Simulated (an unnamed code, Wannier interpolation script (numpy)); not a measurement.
**Is honeycomb Bi sheet capped with H on both sides topological?**

Do the filled bands of honeycomb Bi sheet capped with H on both sides carry a topological index?

Method: PBE, plane waves, spinors with spin–orbit coupling, in the unnamed code.

**1. Starting point**

The cell holds 4 atoms: 2 Bi and 2 H. Its edges and angles: a = 5.428 Å, b = 5.428 Å, c = 16.730 Å, α = 90.0°, β = 90.0°, γ = 120.0°. own sheet built from covalent radii, 13 A of vacuum; start for a relaxation. Vacuum lies along c.

 

**2. Coarse relaxation**

The built sheet is only a guess, so atoms and in-plane cell are relaxed first, cheaply: no spin–orbit coupling and a coarse mesh. The height of the cell is held.

input.yaml reads:

```yaml
crystal:
  lattice:
    - [5.4275, 0.0, 0.0]
    - [-2.71375, 4.700353, 0.0]
    - [0.0, 0.0, 16.73]
  atoms:
    - { symbol: Bi, position: [0.33333333, 0.66666667, 0.50448296] }
    - { symbol: Bi, position: [0.66666667, 0.33333333, 0.49551704] }
    - { symbol: H, position: [0.33333333, 0.66666667, 0.61147639] }
    - { symbol: H, position: [0.66666667, 0.33333333, 0.38852361] }
kpoints:
  mp_grid: { grid: [4, 4, 1] }
scf:
  occupations: { method: fermi_dirac, width: 0.05 }
  max_iter: 100
hamiltonian:
  xc: pbe
relax:
  adjacent_minimum: "off"
  f_tol: 0.05
  max_steps: 40
  cell: { fix: [c, alpha, beta] }
```

Started as:

```sh
dft run input.yaml --threads 4 --pin off --max-ram 10240MiB --backend cpu --events-out ev --progress --plain --runs-dir out
```

Numbers of over 12 decimals in the logs are rounded to 6 here.

Output:

```text
Engine: dft, aarch64-unknown-linux-gnu
Pseudopotentials: kind: paw
Pseudopotential: Bi, paw, valence charge 15, recommended cutoff 420 eV (normal), Bi.paw
Pseudopotential: H, paw, valence charge 1, recommended cutoff 420 eV (normal), H.paw
Functional definition: PBE
  parameter kappa = 0.804
  parameter beta = 0.066725
  exchange = pbe_x(kappa = kappa, mu = beta*pi^2/3)
[...]
cell:  # Å, volume = 441.0437 Å³
    - [5.517312, 0.0, 0]
    - [-2.758656, 4.778132, 0]
    - [0, 0, 16.73]
  atoms:
    - { symbol: Bi, position: [0.333333, 0.666667, 0.497324] }
    - { symbol: Bi, position: [0.666667, 0.333333, 0.502676] }
    - { symbol: H, position: [0.333333, 0.666667, 0.605692] }
    - { symbol: H, position: [0.666667, 0.333333, 0.394308] }
[key lines of the parts left out:]
SCF converged after 6 iterations
Free energy (F): -24823.707021 eV
Fermi energy:    -1.578351 eV
P = ⅓ Tr σ = -0.0047 GPa (-0.047 kbar)
```

It took 3.4 s on 4 threads of Arm Neoverse V2, shared host; peak memory 0.57 GiB.

The steps of the relaxation:

```tsv
step	energy less that of the first step (eV)	largest force component (eV/Å)	pressure (GPa)	volume (Å³)
1	0.0000	0.5933	0.37	426.80
2	-0.0297	0.5972	-0.12	435.25
3	-0.0605	0.0948	0.05	435.41
4	-0.0628	0.0113	0.03	438.52
5	-0.0630	0.0018	-0.01	441.04
6*	-0.0642	0.0021	0.00	441.04
```

Relaxation steps marked * repeat the geometry before them on a plane-wave basis chosen anew for their cell, so energy and pressure can jump there.

Forces are held to the 12 operations that the run works with; a distortion that breaks them can't arise in this run.

```tsv
cell as run	before	after	change
a (Å)	5.428	5.517	+1.7 %
b (Å)	5.428	5.517	+1.7 %
```

The atoms that moved most (Å, along periodic axes as changes of fractional coordinates times the final cell, across vacuum about the mean position):

```tsv
atom	dx	dy	dz	length
Bi1	0.000	0.000	-0.120	0.120
Bi2	0.000	0.000	0.120	0.120
H4	0.000	0.000	0.097	0.097
H3	0.000	0.000	-0.097	0.097
```

**3. Relaxation**

A finer mesh and a tighter force limit carry the relaxation on; a new start also renews the basis for the changed cell.

input.yaml reads:

```yaml
crystal:
  lattice:
    - [5.5173117626, 0.0, 0.0]
    - [-2.7586558813, 4.778132147, 0.0]
    - [0.0, 0.0, 16.73]
  atoms:
    - { symbol: Bi, position: [0.3333333333, 0.6666666667, 0.4973243715] }
    - { symbol: Bi, position: [0.6666666667, 0.3333333333, 0.5026756285] }
    - { symbol: H, position: [0.3333333333, 0.6666666667, 0.6056920664] }
    - { symbol: H, position: [0.6666666667, 0.3333333333, 0.3943079336] }
kpoints:
  mp_grid: { grid: [5, 5, 1] }
scf:
  occupations: { method: fermi_dirac, width: 0.05 }
  max_iter: 100
hamiltonian:
  xc: pbe
relax:
  adjacent_minimum: "off"
  f_tol: 0.01
  max_steps: 60
  cell: { fix: [c, alpha, beta] }
```

Output:

```text
[...]
Crystal: 4 atoms, lattice volume = 441.044 Å³
Basis set: ecut = 420 eV, 8629 PW (Γ), exchange–correlation on 80×80×240 points (8 copies of the dense FFT grid, shifted against one another)
Bands: 20, of which v1, the nominal top of the filled ones, is band 16 counted from 1 (15 counted from 0)
Symmetry: 12 space group operations
[...]
k-points: 5 of 25
[...]
--- Relaxed structure (1 steps of the walk, 1 accepted, 1 SCFs on fresh bases) ---
[...]
cell:  # Å, volume = 441.0437 Å³
    - [5.517312, 0.0, 0.0]
    - [-2.758656, 4.778132, 0.0]
    - [0.0, 0.0, 16.73]
  atoms:
    - { symbol: Bi, position: [0.333333, 0.666667, 0.4973243715] }
    - { symbol: Bi, position: [0.666667, 0.333333, 0.5026756285] }
    - { symbol: H, position: [0.333333, 0.666667, 0.6056920664] }
    - { symbol: H, position: [0.666667, 0.333333, 0.3943079336] }
[key lines of the parts left out:]
SCF converged after 4 iterations
Free energy (F): -24823.733034 eV
Fermi energy:    -1.527308 eV
P = ⅓ Tr σ = -0.0325 GPa (-0.325 kbar)
```

It took 1.4 s on 4 threads; peak memory 0.62 GiB; 4.7 s of CPU time.

Little changed from the start: no atom moved by 0.005 Å and no cell edge by 0.1 %.

The relaxations use PAW potentials, the runs below norm-conserving ones.

**4. SCF on spinors, the unnamed code**

Spin–orbit coupling can change the order of the bands, so the run uses two-component states.

Edit input.yaml of step 3 so:

```diff
@@ -12,11 +12,25 @@
   mp_grid: { grid: [5, 5, 1] }
+  band_path:
+    path:
+      - [0.0, 0.0, 0.0]
+      - [0.5, 0.0, 0.0]
+      - [0.3333333333, 0.3333333333, 0.0]
+      - [0.0, 0.0, 0.0]
+    npoints: 15
 scf:
   occupations: { method: fermi_dirac, width: 0.05 }
-  max_iter: 100
+  n_extra_bands: 10
+  max_iter: 120
 hamiltonian:
   xc: pbe
-relax:
-  adjacent_minimum: "off"
-  f_tol: 0.01
-  max_steps: 60
-  cell: { fix: [c, alpha, beta] }
+  pseudopotentials: { kind: nc_fr }
+magnetization:
+  noncollinear: true
+  spin_orbit: true
+basis:
+  ecutwfc: 780.0
+output:
+  write_bands: true
+  eigenvalues: true
+checkpoint:
+  write: ck
```

Output:

```text
Warning: basis.ecutwfc = 780 eV is below the records' recommended 979.609905 eV, and the density's cutoff is lower with it unless basis.ecutrho_ratio is high enough to keep the records' density cutoff: compare with a run at a higher cutoff
[...]
k-point 0: bands = [... 28 lower, -3.9377, -3.9377, -3.2848, -3.2848, -1.1188, -1.1188, 0.0802, 0.0802, ... 6 higher]
  k-point 1: bands = [... 28 lower, -4.0229, -4.0229, -3.3758, -3.3758, -0.6945, -0.6945, 0.2631, 0.2631, ... 6 higher]
  k-point 2: bands = [... 28 lower, -4.2933, -4.2933, -3.3494, -3.3494, 0.0990, 0.0990, 0.9422, 0.9422, ... 6 higher]
  k-point 4: bands = [... 28 lower, -4.6475, -4.6475, -2.5592, -2.5592, -0.4165, -0.4165, 1.0934, 1.0934, ... 6 higher]
[key lines of the parts left out:]
SCF converged after 8 iterations
Magnetization: |M| = 0.0000 μB,  M = (+0.0000, +0.0000, +0.0000) μB
Free energy (F): -4474.081004 eV
Fermi energy:    -1.794262 eV
```

The job ended after 67 s (4 threads; peak memory 3.5 GiB).

Read from the output:

| Quantity | Value |
| --- | --- |
| Fermi energy | -1.794 eV |
| gap, the smaller of mesh and path | 1.004 eV |

The run, held to time reversal, converged; its Fermi energy lies at -1.79 eV on this program's zero.

The cutoff lies under the one recommended for these potentials, to save time; total energies need not be converged at it.

**5. Topological invariants**

The run restarts from the converged density, follows the filled states over planes of the zone, and reads parities where the symmetry of the state allows it.

input.yaml, the sections that differ from step 4:

```yaml
kpoints:
  mp_grid: { grid: [5, 5, 1] }
checkpoint:
  read: ck
output:
  topological_invariants: true
# crystal, scf, hamiltonian, magnetization, basis: as in step 4
```

Output:

```text
[...]
Crystal: 4 atoms, lattice volume = 441.044 Å³
Basis set: ecut = 780 eV, 21869 PW (Γ)
Bands: 42, of which v1, the nominal top of the filled ones, is band 32 counted from 1 (31 counted from 0)
Symmetry: 12 space group operations + 12 with time reversal
[...]
k-points: 5 of 25
[...]
--- Topological invariants of the lowest 32 bands, as many as the electrons (of this functional, at the state reached) ---
  two sampled axes: the sheet's index is ν = 1
  bands 32 and 33 are separated throughout the plane, as estimated from the states at the SCF's k-points
  smallest direct gap kept (no minimum is searched for): 1.3419 eV, known to 6.9e-4 eV, at k = (0.3354, 0.3354, 0.0000) in reciprocal vectors
  plane       ν
  k3 = 0      1
[key lines of the parts left out:]
Converged-ψ floor refinement (derivative, response, wavefunction or occupation consumer): ⟨swp⟩=7.0  Hψ=908  notcnv=0
SCF converged after 3 iterations
Magnetization: |M| = 0.0000 μB,  M = (+0.0000, +0.0000, +0.0000) μB
Free energy (F): -4474.081004 eV
Fermi energy:    -1.794250 eV
```

Run time: 47 s. Hardware: 4 threads; peak memory 2.7 GiB; 2.6 min of CPU time.

Planes of the zone:

```tsv
normal	place	result
b3	centre	ν = 1
```

Odd-parity filled bands at the time-reversal-invariant points:

```tsv
k	odd bands
(0.0, 0.0, 0.0)	14
(0.0, 0.5, 0.0)	16
(0.5, 0.0, 0.0)	16
(0.5, 0.5, 0.0)	16
```

The Z₂ index is 1: the filled bands are those of a quantum spin Hall system, with protected edge states across the direct gap.

**6. What came out**

```yaml
direct_gap_between_filled_and_empty_bands: open
z_index_of_the_sheet: 1
```

In words: The Z₂ index is 1: the filled bands are those of a quantum spin Hall system, with protected edge states across the direct gap. Semilocal functionals can invert narrow gaps falsely.

[Logs and program files are shortened in this print: banners, set-up blocks, solver, clock and traceback lines can be left out without a mark of their own.]

[Logs are printed without paths, hosts, clocks, repeated set-up lines and the standing remarks that a program may print on its own settings, such as how far it seeks lower states.]

[Hosts, paths, dates, database ids (printed as entryN), source tags and the programs' standing remarks are cut or masked in the printed files.]

[Where a cell is said to come from a database of computed structures, the database is the Materials Project.]

[Lattice constants of own cells that a recipe calls measured were typed without a cited source.]
